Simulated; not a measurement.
# Amorphous Si: valence band and core levels, part 2 of 6

Wanted: XPS lines and valence band of amorphous Si, from a random start taken through short hot and cool dynamics.

DFT, LDA, plane-wave PAW, default files, scalar-relativistic.

So far. Step 2 (Dynamics at 2800 K): Beyond half the shortest lattice vector, 4.2 Å, g(r) counts periodic images.

### Step 3. Dynamics at 1540 K

A short run with the thermostat set to 1540 K, starting from rest and too brief to equilibrate, lets it settle further; the cutoff and mesh are cut down, since only a plausible structure is wanted.

Contents of input.yaml:

```yaml
crystal:
  lattice:
    - [8.4978037057, 0.0, 0.0]
    - [0.0, 8.4978037057, 0.0]
    - [0.0, 0.0, 8.4978037057]
  atoms:
    - { symbol: Si, position: [0.4491731158, 0.2861720695, 0.8024640795] }
    - { symbol: Si, position: [0.1516123626, 0.6823660864, 0.6478902699] }
    - { symbol: Si, position: [0.2423538358, 0.1898777226, 0.2367244877] }
    - { symbol: Si, position: [0.6356637156, 0.5960762444, 0.138310849] }
    - { symbol: Si, position: [0.5331920905, 0.7460074879, 0.3620855666] }
    - { symbol: Si, position: [0.6047674376, 1.0556518617, 0.4366716637] }
    - { symbol: Si, position: [0.7456079728, 0.527534804, 0.4101761856] }
    - { symbol: Si, position: [0.4793989238, 1.0289950523, 0.204817008] }
    - { symbol: Si, position: [0.7284541604, 0.1194609121, -0.1231217823] }
    - { symbol: Si, position: [0.3371253583, 0.8828071371, 0.6432235777] }
    - { symbol: Si, position: [0.8479213967, 0.80563331, 0.4995816246] }
    - { symbol: Si, position: [0.3982791662, 0.6119219493, 0.7799756916] }
    - { symbol: Si, position: [0.8084134551, 0.608511981, 0.86849016] }
    - { symbol: Si, position: [0.417466694, 0.3937991795, 0.2168733] }
    - { symbol: Si, position: [0.6400754735, 0.7484960782, 0.6850452986] }
    - { symbol: Si, position: [0.3707649465, 0.1754723508, 0.5501075807] }
    - { symbol: Si, position: [0.0222362522, 0.2050574622, 0.5419467451] }
    - { symbol: Si, position: [0.0057192821, 0.4049512206, 0.3488850257] }
    - { symbol: Si, position: [0.645636363, 1.2713501733, 0.2609205794] }
    - { symbol: Si, position: [0.1307156758, 0.4047722804, -0.197774693] }
    - { symbol: Si, position: [0.7738032877, 0.0127354982, 0.6249605213] }
    - { symbol: Si, position: [0.9494215095, 0.1576165815, 0.281350374] }
    - { symbol: Si, position: [0.6697492742, 0.885636308, 0.0374669942] }
    - { symbol: Si, position: [1.0258321103, 0.9080522583, 0.70659174] }
    - { symbol: Si, position: [0.8499106831, 0.3401335942, 0.8214541053] }
    - { symbol: Si, position: [0.2416992902, 0.4325715299, 0.5403437627] }
    - { symbol: Si, position: [0.6262967725, 0.4217712956, 0.6522025396] }
    - { symbol: Si, position: [0.8023856712, 0.9151057636, 0.2436050749] }
    - { symbol: Si, position: [0.8760162446, 0.3849807823, 0.1254897957] }
    - { symbol: Si, position: [0.1837549071, 0.4341521047, 0.0910588355] }
kpoints:
  mp_grid: { grid: [1, 1, 1] }
scf:
  occupations: { method: fermi_dirac, width: 0.1 }
  n_extra_bands: 21
hamiltonian:
  xc: lda
  pseudopotentials: { kind: paw }
output:
  forces: true
basis:
  ecutwfc: 320
md:
  timestep: 2.5
  n_steps: 120
  ensemble: nvt_langevin
  temperature: 1540
  seed: 0
```

The run is started by

```sh
dft run input.yaml --threads 8 --pin off --max-ram 40960MiB --backend cuda --events-out ev --progress --plain --runs-dir out
```

Numbers of over 12 decimals in the logs are rounded to 6 here.

The log of the run:

```text
[...]
Crystal: 30 atoms, lattice volume = 613.649 Å³
Basis set: ecut = 320 eV, 8025 PW (Γ)
Bands: 81, of which v1, the nominal top of the filled ones, is band 60 counted from 1 (59 counted from 0)
Symmetry: 1 space group operations
k-points: 1
[...]
SCF iter   1: F=—  HF=-18242.592034 eV  |F-HF|=—  |Δ(HF+E_count)|=         —  Δρ=9.79e-3  dr2=1.72e0  ethr=1.77e-3  ⟨swp⟩=9.0  Hψ=462  notcnv=0
[...]
SCF iter   2: F=—  HF=-18242.337353 eV  |F-HF|=—  |Δ(HF+E_count)|=   2.55e-1  Δρ=5.91e-3  dr2=5.70e-1  ethr=1.43e-3  ⟨swp⟩=3.0  Hψ=215  notcnv=0
[...]
SCF iter  10: F=-18242.194117 eV  HF=-18242.194117 eV  |F-HF|=3.90e-9  |Δ(HF+E_count)|=  3.02e-10  Δρ=6.72e-7  dr2=6.14e-9  ethr=2.50e-11  ⟨swp⟩=4.0  Hψ=272  notcnv=0
SCF 1 converged in 10 iterations: F = -18242.194117 eV  dr2 = 6.14e-9
[...]
md step     0: t =     0.00 fs  T =     0.0 K  F+E_penalty+E_count = -18242.19411729 eV  E_kin = 0.000000 eV  (10 SCF iters)
[...]
SCF 2 converged in 7 iterations: F = -18242.277990 eV  dr2 = 4.25e-9
md step     1: t =     2.50 fs  T =    90.6 K  F+E_penalty+E_count = -18242.27798972 eV  E_kin = 0.351445 eV  (7 SCF iters)
[...]
SCF 3 converged in 7 iterations: F = -18242.527163 eV  dr2 = 2.65e-8
md step     2: t =     5.00 fs  T =   223.7 K  F+E_penalty+E_count = -18242.52716296 eV  E_kin = 0.867337 eV  (7 SCF iters)
[... from here on, the SCF cycles and remarks between the steps are left out ...]
md step     3: t =     7.50 fs  T =   407.0 K  F+E_penalty+E_count = -18242.93735857 eV  E_kin = 1.578143 eV  (8 SCF iters)
md step     8: t =    20.00 fs  T =  1103.4 K  F+E_penalty+E_count = -18244.95694838 eV  E_kin = 4.278906 eV  (7 SCF iters)
md step    13: t =    32.50 fs  T =  1533.2 K  F+E_penalty+E_count = -18245.40762915 eV  E_kin = 5.945341 eV  (6 SCF iters)
md step    18: t =    45.00 fs  T =  1519.3 K  F+E_penalty+E_count = -18245.00090196 eV  E_kin = 5.891441 eV  (6 SCF iters)
md step    23: t =    57.50 fs  T =  1485.9 K  F+E_penalty+E_count = -18245.24476474 eV  E_kin = 5.761944 eV  (7 SCF iters)
md step    28: t =    70.00 fs  T =  1920.3 K  F+E_penalty+E_count = -18246.45800991 eV  E_kin = 7.446726 eV  (7 SCF iters)
md step    33: t =    82.50 fs  T =  1935.0 K  F+E_penalty+E_count = -18247.18221674 eV  E_kin = 7.503556 eV  (6 SCF iters)
md step    38: t =    95.00 fs  T =  1849.7 K  F+E_penalty+E_count = -18247.57975769 eV  E_kin = 7.172843 eV  (6 SCF iters)
md step    39: t =    97.50 fs  T =  1847.1 K  F+E_penalty+E_count = -18247.73946579 eV  E_kin = 7.162668 eV  (7 SCF iters)
md step    40: t =   100.00 fs  T =  2013.7 K  F+E_penalty+E_count = -18247.87497228 eV  E_kin = 7.808754 eV  (8 SCF iters)
md step    41: t =   102.50 fs  T =  2158.0 K  F+E_penalty+E_count = -18247.95878632 eV  E_kin = 8.368441 eV  (6 SCF iters)
md step    42: t =   105.00 fs  T =  2136.7 K  F+E_penalty+E_count = -18247.93625991 eV  E_kin = 8.285654 eV  (7 SCF iters)
md step    43: t =   107.50 fs  T =  2247.9 K  F+E_penalty+E_count = -18247.80998205 eV  E_kin = 8.716828 eV  (6 SCF iters)
md step    44: t =   110.00 fs  T =  2204.2 K  F+E_penalty+E_count = -18247.61941060 eV  E_kin = 8.547554 eV  (6 SCF iters)
md step    45: t =   112.50 fs  T =  2048.3 K  F+E_penalty+E_count = -18247.40683292 eV  E_kin = 7.943001 eV  (6 SCF iters)
md step    46: t =   115.00 fs  T =  1967.7 K  F+E_penalty+E_count = -18247.20861535 eV  E_kin = 7.630197 eV  (6 SCF iters)
md step    47: t =   117.50 fs  T =  2048.4 K  F+E_penalty+E_count = -18247.03040626 eV  E_kin = 7.943120 eV  (6 SCF iters)
md step    48: t =   120.00 fs  T =  1995.8 K  F+E_penalty+E_count = -18246.83578146 eV  E_kin = 7.739365 eV  (6 SCF iters)
md step    49: t =   122.50 fs  T =  1923.6 K  F+E_penalty+E_count = -18246.62236512 eV  E_kin = 7.459497 eV  (6 SCF iters)
md step    50: t =   125.00 fs  T =  1989.5 K  F+E_penalty+E_count = -18246.44068098 eV  E_kin = 7.714935 eV  (8 SCF iters)
md step    51: t =   127.50 fs  T =  1968.8 K  F+E_penalty+E_count = -18246.26800740 eV  E_kin = 7.634723 eV  (6 SCF iters)
md step    52: t =   130.00 fs  T =  1976.2 K  F+E_penalty+E_count = -18246.17032942 eV  E_kin = 7.663145 eV  (6 SCF iters)
md step    53: t =   132.50 fs  T =  1984.2 K  F+E_penalty+E_count = -18246.24989723 eV  E_kin = 7.694469 eV  (6 SCF iters)
md step    54: t =   135.00 fs  T =  1937.8 K  F+E_penalty+E_count = -18246.43018895 eV  E_kin = 7.514298 eV  (6 SCF iters)
md step    55: t =   137.50 fs  T =  1865.4 K  F+E_penalty+E_count = -18246.61928468 eV  E_kin = 7.233780 eV  (6 SCF iters)
md step    56: t =   140.00 fs  T =  1759.8 K  F+E_penalty+E_count = -18246.78668349 eV  E_kin = 6.824088 eV  (6 SCF iters)
md step    57: t =   142.50 fs  T =  1686.4 K  F+E_penalty+E_count = -18246.92902951 eV  E_kin = 6.539442 eV  (7 SCF iters)
md step    58: t =   145.00 fs  T =  1692.3 K  F+E_penalty+E_count = -18247.08243186 eV  E_kin = 6.562418 eV  (6 SCF iters)
[...]
SCF iter   1: F=—  HF=-18247.294212 eV  |F-HF|=—  |Δ(HF+E_count)|=         —  Δρ=3.32e-4  dr2=1.26e-3  ethr=7.29e-6  ⟨swp⟩=5.0  Hψ=246  notcnv=0
[...]
SCF iter   7: F=-18247.293288 eV  HF=-18247.293288 eV  |F-HF|=2.76e-9  |Δ(HF+E_count)|=   5.45e-9  Δρ=4.76e-7  dr2=3.76e-9  ethr=2.50e-11  ⟨swp⟩=5.0  Hψ=272  notcnv=0
SCF 60 converged in 7 iterations: F = -18247.293288 eV  dr2 = 3.76e-9
[...]
md step    59: t =   147.50 fs  T =  1614.4 K  F+E_penalty+E_count = -18247.29328830 eV  E_kin = 6.260503 eV  (7 SCF iters)
[...]
iter 1 solved again at ethr=4.48e-5 eV; its pass at ethr=3.10e-3 eV (dr2=5.37e-2 eV) is discarded
SCF iter   1: F=—  HF=-18247.608962 eV  |F-HF|=—  |Δ(HF+E_count)|=         —  Δρ=2.13e-3  dr2=5.66e-2  ethr=4.48e-5  ⟨swp⟩=1.0  Hψ=306  notcnv=0
[...]
SCF iter   2: F=—  HF=-18247.607701 eV  |F-HF|=—  |Δ(HF+E_count)|=   1.26e-3  Δρ=1.48e-3  dr2=5.77e-2  ethr=4.48e-5  ⟨swp⟩=2.0  Hψ=136  notcnv=0
[...]
SCF iter   4: F=—  HF=-18247.594471 eV  |F-HF|=—  |Δ(HF+E_count)|=   6.63e-4  Δρ=8.76e-5  dr2=1.68e-4  ethr=1.64e-6  ⟨swp⟩=2.0  Hψ=143  notcnv=0
[...]
SCF iter   7: F=—  HF=-18247.594712 eV  |F-HF|=—  |Δ(HF+E_count)|=   4.86e-7  Δρ=4.58e-6  dr2=3.92e-7  ethr=2.99e-9  ⟨swp⟩=2.0  Hψ=109  notcnv=0
[...]
SCF iter   9: F=-18247.594712 eV
```

It took 18 s on 1 × NVIDIA GB200 with 8 threads of Arm Neoverse V2, shared host; peak memory 1 GiB; 32 s of CPU time.

Rows from the run:

| time (fs) | T (K) | potential (meV/atom) |
| --- | --- | --- |
| 0.0 | 0 | 0.0 |
| 20.0 | 1103 | -92.1 |
| 40.0 | 1566 | -100.1 |
| 60.0 | 1407 | -107.3 |
| 80.0 | 1864 | -161.9 |
| 100.0 | 2014 | -189.4 |
| 120.0 | 1996 | -154.7 |
| 140.0 | 1760 | -153.1 |
| 160.0 | 2102 | -229.6 |
| 180.0 | 1809 | -226.5 |
| 200.0 | 1799 | -173.6 |
| 220.0 | 1669 | -200.9 |
| 240.0 | 1747 | -189.8 |
| 260.0 | 1772 | -184.8 |
| 280.0 | 1773 | -167.8 |
| 300.0 | 1517 | -171.0 |

Mean square displacement at the end: Si 1.6 Å².

Positions (Å) and forces (eV/Å) at 300.0 fs:

```xyz
30
Lattice="8.498 0.000 0.000 0.000 8.498 0.000 0.000 0.000 8.498" Properties=species:S:1:pos:R:3:forces:R:3 pbc="T T T"
Si    4.614    2.331    5.588   -0.281   -1.732   -2.817
Si    0.590    5.309    5.078    0.118   -1.590    0.225
Si    2.808    1.090    1.574   -0.738    0.976    0.844
Si    5.793    5.775    0.548    0.574    2.539   -2.687
Si    6.145    6.807    3.635   -1.260   -0.378   -2.868
Si    6.434    9.776    3.445    1.200   -2.185    1.916
Si    7.193    4.380    3.145   -0.584    0.269    1.300
Si    4.710    9.066    0.333    0.842   -0.459    0.390
Si    5.395    2.574   -0.817    0.429    0.186    1.591
Si    2.494    6.713    5.341    0.898    0.486   -0.574
Si    7.307    6.805    5.484    1.279   -0.330    0.932
Si    3.943    4.515    4.376   -0.038    0.296   -0.521
Si    5.300    5.431    6.193   -1.242    2.091    1.551
Si    4.724    4.864    2.167   -1.611   -1.730    1.555
Si    4.778    7.951    5.140   -1.434    0.105    0.563
Si    2.852    1.141    4.423    0.725   -0.392    0.073
Si    0.772    2.457    4.712    0.027    0.538    1.134
Si    0.087    3.044    1.794    0.931   -0.789    0.680
Si    5.595   11.130    2.158   -2.446    2.419   -3.087
Si    3.072    3.803   -2.097   -2.136    0.770    1.392
Si    6.984    0.837    5.607    0.147    1.252    1.303
Si    8.473    0.113    2.561    0.466    1.037   -0.817
Si    6.242    7.854   -1.160   -1.002   -0.181    1.074
Si    9.124    8.374    4.994    0.786   -0.199   -0.658
Si    8.487    3.511    6.833    0.045    0.405   -1.459
Si    1.899    4.082    3.229   -0.525   -0.622   -0.428
Si    6.442    3.736    5.414    2.973   -1.257   -1.241
Si    6.443    7.880    1.357    0.750   -0.102    0.648
Si    6.904    3.857    0.411    0.977   -1.254   -1.123
Si    3.370    3.420    0.640    0.129   -0.170    1.109
```

The pair distribution g(r), Si–Si has structure finer than the step of the table below, so its rows give means over 0.25 Å, whole bins alone (the curve runs from 0.0372 to 5.91 Å). Peaks (Å: height): 2.417: 2.62, 2.565: 2.47, 2.788: 1.64, 3.234: 1.33, 4.647: 1.33, 5.168: 1.27.

From the last frames. The pair distribution g(r), Si–Si by r; means over each step:

| r (Å) | pair distribution g(r), Si–Si |
| --- | --- |
| 1.75 | 0 |
| 2.00 | 0.152 |
| 2.25 | 1.49 |
| 2.50 | 2.22 |
| 2.75 | 1.46 |
| 3.00 | 1.15 |
| 3.25 | 1.19 |
| 3.50 | 0.904 |
| 3.75 | 0.623 |
| 4.00 | 0.726 |
| 4.25 | 0.882 |
| 4.50 | 0.943 |
| 4.75 | 1.10 |
| 5.00 | 1.07 |
| 5.25 | 1.20 |
| 5.50 | 1.09 |
| 5.75 | 0.919 |

Beyond half the shortest lattice vector, 4.2 Å, g(r) counts periodic images.

Numbers from this step:

```yaml
free_energy: -18247.3251 eV
energy_at_zero_smearing: -18247.2230 eV
smearing_term_ts: 0.2042 eV
fermi_energy: 5.861 eV
gap_by_band_count: 0.3783 eV
```

(Part 2 of 6 ends here.)

[Logs are printed without paths, hosts, clocks, repeated set-up lines and the standing remarks that a program may print on its own settings, such as how far it seeks lower states.]

[Hosts, paths, dates, database ids (printed as entryN), source tags and the programs' standing remarks are cut or masked in the printed files.]

[Maps of the electrostatic potential energy from the program leave out the sawtooth potential of an applied field or a dipole correction, so their vacuum need not be flat; work functions include it.]
